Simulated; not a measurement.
# Settings and their price: 2H-TaSe2 hexagonal flake, bare edges (36 atoms)

The cell holds 36 atoms: 24 Se and 12 Ta. Its edges and angles: a = 19.902 Å, b = 20.290 Å, c = 13.340 Å, α = 90.0°, β = 90.0°, γ = 90.0°. It derives from TaSe2 (2H-TaSe2). 2H-TaSe2 (a = 3.43 Å), rectangular cell with x along the armchair direction; hexagon of inner radius 6 Å, 10 Å of vacuum; not relaxed, displaced by a Gaussian of 0.02 Å. Vacuum lies along a, b and c.

Geometry: as built.

Reference run: Kohn-Sham DFT, PBE, PAW (set soft_2, large core), plane waves, cutoff 420 eV, Γ point, gaussian smearing of 0.05 eV.

| Quantity | Value |
| --- | --- |
| r.m.s. force component | 1.012 eV/Å |
| spacing of highest filled and lowest empty level | 0.0206 eV |
| SCF cycles | 21 |
| time | 34 s on 8 threads of Arm Neoverse V1, shared host |

**Question.** The same geometry is run again with each of these changes. How far do the results move, and how long does each run take?
- accuracy low
- own harder PAW set (580 eV)
- functional PBEsol
- cutoff 600 eV
- support functions medium
- functional RPBE

Differences are against the plane-wave reference (Kohn-Sham DFT, PBE, PAW (set soft_2, large core), plane waves), whose r.m.s. force component is 1.01 eV/Å. Energies are set beside the reference only for runs with its functional, potentials and electron count. Times are for 8 threads of Arm Neoverse V1, shared host. The reference's time includes ELF and grids, which some other runs skip.

```tsv
run	Δ force, r.m.s. (meV/Å)	share of r.m.s. force (%)	Δ energy (meV/atom)	cycles	time	host memory (GiB)
reference	-	-	-	21	34 s	3.8
accuracy low	0.001	1.0e-4	0	21	32 s	3.8
own harder PAW set (580 eV)	4.51	0.446	-	22	1.8 min	9.6
functional PBEsol	220	21.7	-	21	32 s	3.8
cutoff 600 eV	0.187	0.0184	-0.670	21	52 s	6.3
support functions medium	0.131	0.0129	-0.730	25	2 min	5.5
functional RPBE	117	11.6	-	20	31 s	3.8
```

Accuracy low had no effect here: forces stay within 0.002 meV/Å and the energy within 0.002 meV/atom. Among the changes of functional, dispersion, potentials or spin set against this reference, functional PBEsol moves the forces most, by 220 meV/Å r.m.s. (22 %). Among numerical settings that move the forces the force difference runs from 0.13 meV/Å (support functions medium) to 0.19 meV/Å (cutoff 600 eV). At 36 atoms the run with support functions medium takes roughly 3.5 times the time of plane waves (whose run also made extra analyses, so the like-for-like ratio is larger), in 25 SCF cycles against 21. Differences between support functions and plane waves include what basis error the plane-wave run still has. The main run has no spin polarisation, so any moments at edges, vacancies or dangling bonds can't form in it.

[Logs are printed without paths, hosts, clocks, repeated set-up lines and the standing remarks that a program may print on its own settings, such as how far it seeks lower states.]

[Hosts, paths, dates, database ids (printed as entryN), source tags and the programs' standing remarks are cut or masked in the printed files.]
